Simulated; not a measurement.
Consider WS2/WSe2 (heterobilayer).

The cell holds 6 atoms: 2 W, 2 S and 2 Se. Cell: a = 3.219 Å, b = 3.219 Å, c = 42.200 Å, α = 90.0°, β = 90.0°, γ = 120.0°. Regions: layer 1 (WS2), 3 atoms (1 W and 2 S); layer 2 (WSe2), 3 atoms (1 W and 2 Se). Vacuum lies along c.

```xyz
6
Lattice="3.2190 0.0000 0.0000 -1.6095 2.7877 0.0000 0.0000 0.0000 42.2000" Properties=species:S:1:pos:R:3
W     0.0000    1.8585   17.9170
S     1.6095    0.9292   19.4690
S     1.6095    0.9292   16.3619
W     1.6095    0.9292   24.1289
Se    0.0000    0.0000   25.8381
Se    0.0000    0.0000   22.4215
```

The structure was relaxed with PBE-D3(BJ). At the settings of the band run the largest force is still 0.13 eV/Å. The runs that relaxed it are not among those shown. Spin-orbit coupling is left out unless a run names it. PAW set soft_1, made with PBE.

Gaps computed with an electronic-structure code without a self-energy: PBE 1.03 eV, PBE+SOC 0.80 eV and HSE06 1.45 eV.

**Question.** Estimate the G0W0@PBE gap with 9×9×1 mesh, 734 empty bands, screening to 90 eV, default PAW files.

About 1.67 eV: on its mesh the run moves the gap from 1.03 eV by +0.64 eV. Among the scalar-relativistic levels given, HSE06 is nearest (−0.22 eV). Spin-orbit coupling is not in that value; its −0.23 eV at the PBE level would bring it to about 1.44 eV. Bands and cutoff are finite, so the gap is not at the basis limit. The miss can reach some tenths of an eV and take either sign; the mesh is an error of its own. The mesh in the plane is coarse for a sheet; gap and any exciton binding can still move on denser ones. The many-body steps are scalar-relativistic: spin-orbit coupling is not in them.

Measured cost of this study's runs, whether or not they are used above (WSeS, 6 atoms, k-mesh 9×9×1, cutoff 420 eV), all on 1 × NVIDIA H100 80GB HBM3 (shared by up to 6 runs) with 3 threads of AMD EPYC 7R13 (Zen 3), shared host:

| run | level | empty bands | screening cutoff | frequencies | wall time |
| --- | --- | --- | --- | --- | --- |
| SCF and bands | PBE | – | – | – | 21 s |
| G0W0 | PBE | 734 | 90 eV | contour deformation | 3.1 min |
| SCF and bands | HSE06 | – | – | – | 52 s |
| SCF and bands | PBE, spin-orbit | – | – | – | 24 s |

[Paths, hosts, dates, memory and timing lines, banners, echoed tables and standing remarks are left out of the program output.]

[Logs are printed without paths, hosts, clocks, repeated set-up lines and the standing remarks that a program may print on its own settings, such as how far it seeks lower states.]

[Runs of the session that timed out or met a known fault of the program may be left out.]

[Cells called generated may have been cut or substituted from an entry of the Crystallography Open Database or the Materials Project.]

[Hosts, paths, dates, database ids (printed as entryN), source tags and the programs' standing remarks are cut or masked in the printed files.]
